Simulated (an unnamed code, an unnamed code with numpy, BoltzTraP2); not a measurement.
# Carriers in LuGaAs2 (invented, CuAu-ordered zincblende type), part 3 of 3

Wanted: the gap, valleys, effective masses and constant-relaxation-time transport of LuGaAs2 (invented, CuAu-ordered zincblende type).

unnamed code; DFT PBEsol, scalar-relativistic, plane waves, PAW.

So far, gap on the ground-state mesh (eV): step 3 (rough relaxation) 0.101; step 4 (relaxing the structure) 0.0815; step 9 (effective masses) 0.0815.

### 10. Transport from the interpolated bands

Boltzmann transport with one relaxation time: doping only moves the chemical potential, and τ drops out of the Seebeck and Hall coefficients.

This step: DFT PBEsol, scalar-relativistic, plane waves, PAW (unnamed code with numpy post-processing).

This step gave:

| Property | Result |
| --- | --- |
| hole density-of-states mass at 300 K | 1.73 m_e, all valleys |
| electron density-of-states mass at 300 K | 0.152 m_e, all valleys; rough where light |
| gap used | 0.0815 eV |

Rigid bands, constant relaxation time; rows that the mesh does not resolve are left out; y agrees with x. Transport, by row, the first 40 of 46 rows:

```csv
T (K),"doping (cm^-3, + holes)",mu - E_VBM (eV),S x (uV/K),S z (uV/K),sigma/tau x (1/(Ω m s)),sigma/tau z (1/(Ω m s)),kappa_e/tau x (W/(m K s)),kappa_e/tau z (W/(m K s)),S² sigma/tau x (W/(m K² s)),S² sigma/tau z (W/(m K² s)),"R_H, B along z (cm³/C)",Lorenz number (1e-8 V²/K²),conductivity mass (m_e),minority/majority carriers,mean S with tau ~ 1/DOS (uV/K)
300,-1.00e21,0.7683,-18.7,-19.5,5.72e19,7.23e19,4.19e14,5.05e14,1.99e10,2.74e10,-0.0048,2.4,0.453,7.10e-15,-1.7
300,-3.00e20,0.4753,-31.6,-33.5,2.24e19,2.89e19,1.61e14,2.07e14,2.24e10,3.25e10,-0.0258,2.39,0.344,2.00e-9,-12.7
300,-1.00e20,0.322,-54.3,-66.2,9.52e18,1.09e19,6.68e13,7.41e13,2.81e10,4.80e10,-0.088,2.31,0.282,2.20e-6,-26.2
300,-3.00e19,0.2285,-85.1,-123.9,3.98e18,3.33e18,2.82e13,2.34e13,2.88e10,5.11e10,-0.276,2.36,0.225,2.80e-4,-3.6
300,-1.00e18,0.1016,-163.1,-112.3,4.77e17,2.71e17,7.13e12,8.75e12,1.27e10,3.42e9,-2.78,6.26,-,0.53,-132.2
300,-1.00e17,0.093,-154.2,-61.2,3.92e17,2.38e17,7.79e12,9.70e12,9.31e9,8.91e8,-3.25,8.25,-,0.94,-149.8
300,1.00e17,0.0911,-150.6,-47.5,3.76e17,2.32e17,7.98e12,9.90e12,8.53e9,5.25e8,-3.35,8.75,-,0.94,-153.7
300,1.00e18,0.0834,-126.5,20.6,3.20e17,2.18e17,8.90e12,1.06e13,5.12e9,92400000,-3.64,11,-,0.55,-170.2
300,3.00e18,0.0695,-38.3,161,2.60e17,2.27e17,1.06e13,1.06e13,3.81e8,5.89e9,-3.39,14.2,-,0.21,-198.9
300,1.00e19,0.0426,199.5,301.3,3.02e17,4.16e17,9.94e12,7.56e12,1.20e10,3.77e10,-0.428,8.97,0.855,0.03,-219.2
300,3.00e19,0.0118,250.6,265.1,7.02e17,1.12e18,7.36e12,8.22e12,4.41e10,7.88e10,0.294,3.03,1.01,0.0033,-63.6
300,1.00e20,-0.03,177.2,178,2.25e18,3.65e18,1.42e13,2.22e13,7.06e10,1.16e11,0.112,2.07,1.04,2.00e-4,95.7
300,3.00e20,-0.0862,107.3,107.2,6.54e18,1.07e19,4.27e13,6.81e13,7.52e10,1.22e11,0.037,2.16,1.07,7.50e-6,68.6
300,1.00e21,-0.1954,57.7,52.1,2.07e19,3.30e19,1.47e14,2.24e14,6.89e10,8.94e10,0.00975,2.32,1.14,3.30e-8,29.8
600,-1.00e21,0.7601,-39.6,-33.2,5.70e19,7.04e19,8.61e14,1.02e15,8.93e10,7.78e10,-0.00483,2.48,0.459,6.90e-8,-1.2
600,-3.00e20,0.466,-62.6,-65.3,2.20e19,2.82e19,3.07e14,3.77e14,8.62e10,1.20e11,-0.0255,2.28,0.351,6.80e-5,-25.5
600,-1.00e20,0.3063,-101.4,-118.8,9.19e18,1.06e19,1.26e14,1.38e14,9.45e10,1.49e11,-0.0867,2.24,0.293,0.0045,-41.4
600,-3.00e19,0.2031,-139.4,-168.1,3.86e18,3.72e18,7.19e13,8.39e13,7.51e10,1.05e11,-0.251,3.32,-,0.099,-51.3
600,-1.00e19,0.1572,-138.5,-144.3,2.44e18,2.22e18,7.45e13,1.02e14,4.67e10,4.61e10,-0.403,5.9,-,0.44,-74.8
600,-3.00e18,0.1401,-124.9,-108.9,2.06e18,1.89e18,8.08e13,1.14e14,3.22e10,2.24e10,-0.459,7.63,-,0.79,-87.2
600,-1.00e18,0.1353,-118.9,-95.4,1.98e18,1.82e18,8.30e13,1.17e14,2.80e10,1.66e10,-0.471,8.17,-,0.92,-90.9
600,-1.00e17,0.1332,-115.9,-88.9,1.94e18,1.80e18,8.40e13,1.19e14,2.61e10,1.42e10,-0.476,8.42,-,0.99,-92.5
600,1.00e17,0.1327,-115.2,-87.4,1.93e18,1.79e18,8.42e13,1.19e14,2.56e10,1.37e10,-0.477,8.48,-,0.99,-92.9
600,1.00e18,0.1306,-112,-80.6,1.90e18,1.77e18,8.53e13,1.21e14,2.38e10,1.15e10,-0.481,8.72,-,0.92,-94.6
600,3.00e18,0.126,-104,-64.7,1.83e18,1.72e18,8.76e13,1.23e14,1.98e10,7.19e9,-0.488,9.27,-,0.79,-98.4
600,1.00e19,0.111,-69.6,-4.2,1.64e18,1.62e18,9.55e13,1.30e14,7.94e9,28800000,-0.486,10.9,-,0.47,-116
600,3.00e19,0.0773,47.9,139.1,1.50e18,1.78e18,1.06e14,1.24e14,3.44e9,3.44e10,-0.307,11.7,-,0.15,-143.8
600,1.00e20,0.0156,200.9,226.6,2.45e18,3.70e18,8.30e13,8.79e13,9.89e10,1.90e11,0.0317,4.93,1,0.017,-96.2
600,3.00e20,-0.0596,177.5,172.8,6.43e18,1.02e19,9.67e13,1.25e14,2.02e11,3.03e11,0.032,2.31,1.1,0.0014,50.1
600,1.00e21,-0.1799,110.6,95.6,2.04e19,3.08e19,2.72e14,3.59e14,2.49e11,2.81e11,0.00917,2.11,1.18,4.20e-5,51.3
900,-1.00e21,0.7447,-63.2,-52.4,5.67e19,6.90e19,1.33e15,1.49e15,2.27e11,1.90e11,-0.00483,2.53,0.464,2.30e-5,-3.5
900,-3.00e20,0.4501,-92.3,-94.3,2.16e19,2.73e19,4.56e14,5.37e14,1.83e11,2.43e11,-0.0248,2.29,0.361,0.0033,-37.8
900,-1.00e20,0.2876,-128.8,-141,9.38e18,1.11e19,2.49e14,3.00e14,1.56e11,2.20e11,-0.076,2.97,-,0.075,-68.5
900,-3.00e19,0.2043,-126.3,-131,5.54e18,6.22e18,2.60e14,3.46e14,8.83e10,1.07e11,-0.134,5.57,-,0.44,-90.5
900,-1.00e19,0.1793,-110.5,-105.7,4.76e18,5.35e18,2.82e14,3.84e14,5.82e10,5.98e10,-0.15,7.09,-,0.76,-98.9
900,-3.00e18,0.1708,-102.4,-93.4,4.54e18,5.12e18,2.92e14,3.97e14,4.77e10,4.47e10,-0.154,7.67,-,0.92,-101.9
900,-1.00e18,0.1684,-99.8,-89.6,4.49e18,5.06e18,2.94e14,4.01e14,4.47e10,4.06e10,-0.155,7.83,-,0.97,-102.8
900,-1.00e17,0.1673,-98.6,-87.8,4.46e18,5.03e18,2.95e14,4.03e14,4.34e10,3.88e10,-0.155,7.91,-,1,-103.2
900,1.00e17,0.1671,-98.3,-87.4,4.46e18,5.03e18,2.96e14,4.03e14,4.31e10,3.84e10,-0.155,7.93,-,1,-103.3
900,1.00e18,0.166,-97.1,-85.6,4.43e18,5.00e18,2.97e14,4.05e14,4.18e10,3.67e10,-0.155,8,-,0.97,-103.7
```

Mean of the diagonal. Table of Seebeck coefficient by p-type doping:

```csv
p-type doping (cm^-3),300 K (μV/K),600 K (μV/K),900 K (μV/K)
1.0e17,-116,-106,-94.7
1.0e18,-77.4,-102,-93.3
3.0e18,28.1,-90.9,-90.1
1.0e19,233,-47.8,-77.9
3.0e19,256,78.3,-37.8
1.0e20,178,210,96.4
3.0e20,107,176,188
1.0e21,55.8,106,143
```

The density of states has structure finer than the step of the table below, so its rows give means over 0.1 eV, whole bins alone (the curve runs from -1.5 to 1.58 eV). Peaks (eV: height): -1.34: 5.30, -0.88: 6.56, -0.52: 7.55.

Table of density of states by energy, zero at the valence-band maximum; means over each step:

```csv
energy (eV),density of states (states/eV/cell)
-1.4,4.98
-1.3,4.37
-1.2,3.35
-1.1,2.75
-1.0,2.78
-0.9,4.25
-0.8,2.31
-0.7,2.63
-0.6,5.38
-0.5,6.43
-0.4,2.45
-0.3,1.24
-0.2,0.884
-0.1,0.554
0.0,0.125
0.1,0.00525
0.2,0.0341
0.3,0.0943
0.4,0.142
0.5,0.186
0.6,0.240
0.7,0.298
0.8,0.375
0.9,0.480
1.0,0.787
1.1,1.02
1.2,1.29
1.3,1.71
1.4,2.10
1.5,2.72
```

The hot, lightly doped rows show conduction by both carriers. Its onset is set by the gap, which a semilocal level does not get right.

Settings: bands on 14×14×10 points, 1389 star functions (5 a point), sums on 81×81×55; no shift of the gap.

The thermal density-of-states mass of electrons, 0.15 mₑ, differs from 0.13 mₑ from the curvature and the valley count: higher valleys or non-parabolic bands add states within kT.

### 11. The same bands in BoltzTraP2

BoltzTraP2 reads the same dense bands, as an independent check.

This step: DFT PBEsol, scalar-relativistic, plane waves, PAW; rigid bands, constant relaxation time (BoltzTraP2 26.3.1).

On the command line:

```sh
> btp2 -vv -n 2 interpolate -m 8 -e -0.1 -E 0.1 boltztrap.boltztrap
> btp2 -vv -n 2 integrate interpolation.bt2 300:1000:300
```

Numbers of over 12 decimals in the logs are rounded to 6 here.

Output:

```text
[... loader messages cut ...]
INFO    │ successfully loaded a VASP calculation
INFO    │ Fermi energy: 0.302529
INFO    │ Number of independent second-order linear response tensors: 2
INFO    │ Nvalence (before BANDANA) = 68.0
INFO    │ BANDANA output
INFO    │ 29 0.163711 0.243644 True
INFO    │ 30 0.191277 0.258110 True
INFO    │ 31 0.216351 0.266007 True
INFO    │ 32 0.231168 0.301016 True
INFO    │ 33 0.238909 0.301016 True
INFO    │ 34 0.304012 0.375055 True
INFO    │ 35 0.350480 0.410291 True
INFO    │ 36 0.362880 0.428117 True
INFO    │ Nvalence (after BANDANA chops off low and high lying bands) = 10.0
INFO    │ there are 216 irreducible k points in the input
INFO    │ 1728 irreducible k points have been requested
INFO    │ 16 unique rotations
INFO    │ 27648 total k points in the sphere
INFO    │ 2043 irreducible k points have been generated
INFO    │ the interpolation took 0.161 s
INFO    │ about to save the results to <dir>
INFO    │ saving the results took 0.0652 s
INFO    │ successfully loaded a BT2 calculation
INFO    │ Fermi energy: 0.302529
INFO    │ sucessfully loaded interpolation.bt2
INFO    │ rebuilding the bands took 0.259 s
INFO    │ computing the DOS took 0.0873 s
INFO    │ smoothing the DOS took 0.000331 s
INFO    │ Temperatures: [300. 600. 900.]
INFO    │ Fermi level from DFT: 0.302529
INFO    │ Refined Fermi level: 0.302594
INFO    │ Intrinsic chemical potential for each T: [0.3044147  0.305899   0.30715757]
INFO    │ Chemical potentials: [0.19014062 0.19061511 0.19108959 0.19156408 0.19203857 0.19251305
INFO    │  ...
INFO    │ computing the FD moments took 0.0633 s
INFO    │ trace output file: interpolation.trace
INFO    │ conductivity/seebeck output file: interpolation.condtens
INFO    │ Hall coefficient output file: interpolation.halltens
INFO    │ JSON output file: interpolation.btj
```

Run time: 2.4 s. Hardware: 2 threads of AMD EPYC 9R45, shared host; peak memory 4.5 GiB.

Resolved: 1.6 or more steps of the interpolation mesh to the thermal or Fermi wavevector, and some 400 points in the thermal shell; interpolated between the rows of .condtens and .halltens to the stated doping; y agrees with x. Transport, by row:

```csv
T (K),"doping (cm^-3, + holes)",mu - E_VBM (eV),S x (uV/K),S z (uV/K),sigma/tau x (1/(Ω m s)),sigma/tau z (1/(Ω m s)),kappa_e/tau x (W/(m K s)),kappa_e/tau z (W/(m K s)),"R_H xyz, B along z (cm³/C)",resolved by the mesh
300,-1.00e21,0.7678,-26.5,10,5.88e19,7.87e19,3.94e14,4.53e14,-0.00463,yes
300,-3.00e20,0.475,-36.6,-23.4,2.21e19,2.79e19,1.64e14,2.18e14,-0.0256,no
300,-1.00e20,0.321,-46.4,-54,8.93e18,1.06e19,7.33e13,7.80e13,-0.093,no
300,-3.00e19,0.2288,-103.9,-125.9,3.86e18,3.44e18,2.56e13,2.36e13,-0.285,no
300,-1.00e19,0.1691,-107.6,-166.6,1.66e18,1.09e18,1.43e13,1.02e13,-0.763,no
300,-1.00e18,0.1046,-159,-127.8,5.24e17,2.70e17,6.63e12,8.51e12,-2.56,no
300,1.00e18,0.0838,-130.3,27.6,3.24e17,2.09e17,8.53e12,1.05e13,-3.64,no
300,1.00e19,0.0423,202.2,305.9,2.94e17,4.18e17,9.84e12,7.23e12,-0.459,yes
300,3.00e19,0.0114,253,264.5,6.91e17,1.14e18,7.32e12,8.23e12,0.282,yes
300,1.00e20,-0.0303,179.2,177.2,2.23e18,3.69e18,1.40e13,2.23e13,0.111,no
300,3.00e20,-0.0862,108,106.4,6.52e18,1.07e19,4.28e13,6.83e13,0.037,yes
300,1.00e21,-0.1957,58.5,52.8,2.08e19,3.32e19,1.48e14,2.22e14,0.0097,yes
600,-1.00e21,0.7601,-40.3,-28.9,5.70e19,7.11e19,8.59e14,1.01e15,-0.00483,yes
600,-3.00e20,0.4661,-62.5,-65.1,2.21e19,2.82e19,3.06e14,3.81e14,-0.0253,yes
600,-1.00e20,0.3061,-101.5,-117.4,9.13e18,1.06e19,1.26e14,1.41e14,-0.0875,no
600,-3.00e19,0.2032,-142.4,-166.5,3.81e18,3.78e18,7.08e13,8.39e13,-0.254,no
600,-1.00e19,0.1576,-140.3,-145.3,2.39e18,2.25e18,7.44e13,1.01e14,-0.408,no
600,-1.00e18,0.1397,-124.1,-108.2,2.02e18,1.91e18,8.11e13,1.14e14,-0.465,no
600,1.00e18,0.1306,-111.1,-81.7,1.86e18,1.78e18,8.54e13,1.20e14,-0.486,no
600,1.00e19,0.1102,-65.1,-2.3,1.61e18,1.64e18,9.56e13,1.31e14,-0.486,no
600,3.00e19,0.077,51.5,137.8,1.49e18,1.79e18,1.05e14,1.24e14,-0.3,yes
600,1.00e20,0.0154,202.5,226,2.44e18,3.71e18,8.22e13,8.84e13,0.0315,yes
600,3.00e20,-0.0597,178.1,172.6,6.43e18,1.02e19,9.62e13,1.26e14,0.032,yes
600,1.00e21,-0.1801,110.5,95.7,2.04e19,3.08e19,2.72e14,3.59e14,0.00915,yes
900,-1.00e21,0.7447,-63.4,-52.1,5.67e19,6.90e19,1.33e15,1.49e15,-0.00484,yes
900,-3.00e20,0.4502,-92.3,-94.3,2.16e19,2.73e19,4.55e14,5.37e14,-0.0248,yes
900,-1.00e20,0.2875,-129.4,-140.4,9.35e18,1.11e19,2.48e14,3.01e14,-0.0763,no
900,-3.00e19,0.2048,-127.1,-130.2,5.52e18,6.28e18,2.59e14,3.46e14,-0.135,no
900,-1.00e19,0.1811,-112.5,-107.2,4.78e18,5.44e18,2.81e14,3.81e14,-0.15,no
900,-1.00e18,0.1683,-100.1,-89,4.46e18,5.09e18,2.94e14,4.01e14,-0.155,no
900,1.00e18,0.166,-97.3,-85,4.40e18,5.04e18,2.97e14,4.05e14,-0.156,no
900,1.00e19,0.154,-81.6,-63.1,4.16e18,4.80e18,3.10e14,4.22e14,-0.157,no
900,3.00e19,0.1336,-47.3,-18.2,3.84e18,4.53e18,3.32e14,4.45e14,-0.15,yes
900,1.00e20,0.075,84.9,121.4,3.80e18,4.99e18,3.48e14,4.22e14,-0.0656,yes
900,3.00e20,-0.0144,188.5,188.1,6.61e18,9.65e18,2.68e14,3.06e14,0.0146,yes
900,1.00e21,-0.148,148.7,130.2,1.90e19,2.70e19,3.56e14,4.43e14,0.00866,yes
```

Where its mesh resolves the carriers it lies within 5 µV/K of the own sums, in the mean over directions.

### 12. Transport again, with the gap or the interpolation changed

Another number of star functions tests whether the interpolation has settled.

This step: DFT PBEsol, scalar-relativistic, plane waves, PAW (unnamed code with numpy post-processing).

Numbers from this step:

```yaml
electron_density_of_states_mass_at_300_k: 0.149 m_e, all valleys; rough where light
```

Mean of the diagonal. Table of Seebeck coefficient by n-type doping:

```csv
n-type doping (cm^-3),300 K (μV/K),600 K (μV/K),900 K (μV/K)
1.0e17,-124,-107,-95.1
1.0e18,-147,-111,-96.5
3.0e18,-,-120,-99.5
1.0e19,-131,-141,-109
3.0e19,-97.8,-149,-128
1.0e20,-58.3,-107,-133
3.0e20,-32,-63.4,-92.9
1.0e21,-17.9,-37.5,-59.7
```

Mean of the diagonal. Table of Seebeck coefficient by p-type doping:

```csv
p-type doping (cm^-3),300 K (μV/K),600 K (μV/K),900 K (μV/K)
1.0e17,-117,-106,-94.8
1.0e18,-78,-102,-93.4
3.0e18,28.9,-91,-90.1
1.0e19,235,-47.8,-78
3.0e19,256,78.6,-37.8
1.0e20,177,210,96.5
3.0e20,107,176,188
1.0e21,55.8,106,143
```

The hot, lightly doped rows show conduction by both carriers. Its onset is set by the gap, which a semilocal level does not get right.

Settings: bands on 14×14×10 points, 3166 star functions (12 a point), sums on 112×112×72; no shift of the gap.

For p-type 1e18 cm⁻³ at 900 K the Seebeck coefficient goes from -93 to -93 µV/K.

### 13. Outcome

```yaml
gap: 0.082 eV, indirect
valence_band_maximum: Z
conduction_band_minimum: Γ
electron_masses_m: 0.0982, 0.0982, 0.234
hole_masses_along_100_from_the_top_branch_down_m: 2.9, 0.311
hole_masses_along_001_from_the_top_branch_down_m: 0.72, 0.72
seebeck_coefficient_at_300_k_p_type_1e19_cm_minus3_x_y_z: 200, 200, 301 µV/K
```

**Reading.** LuGaAs2 (invented, CuAu-ordered zincblende type) has an indirect gap of 0.08 eV at this level, from Z to Γ. The conduction valley is anisotropic: its heaviest mass is 2.4 times its lightest. It turns non-parabolic quickly (1.2 per eV), so the mass rises with filling. A second conduction valley lies only 0.114 eV higher and fills at high doping or temperature. The valence top is 2-fold degenerate, so holes have several branches whose masses depend on direction. At 1e20 cm⁻³ and 300 K the power factor over τ is larger for holes, by a factor of 2.5; equal relaxation times are assumed, which favours heavy bands. At low doping and high temperature, carriers excited across this gap cut the Seebeck coefficient and raise the Lorenz number. BoltzTraP2 and the finer own interpolation differ by 0 µV/K in the median over 17 shared points, 5 at most. The order of the valleys is fragile: by their volume potentials in PBEsol the M valley drops below the Γ valley at a volume change of about -3.8 %. Semilocal functionals usually give gaps that are too small, and light masses that are too light along with them. Spin–orbit coupling is left out, which can shift and split bands of the heavier elements. The structure was built on a prototype and is not known to exist; its stability against other structures was not tested.

[Launcher and loader lines and one remark on files are left out of these logs.]

[Logs are printed without paths, hosts, clocks, repeated set-up lines and the standing remarks that a program may print on its own settings, such as how far it seeks lower states.]

[Hosts, paths, dates, database ids (printed as entryN), source tags and the programs' standing remarks are cut or masked in the printed files.]
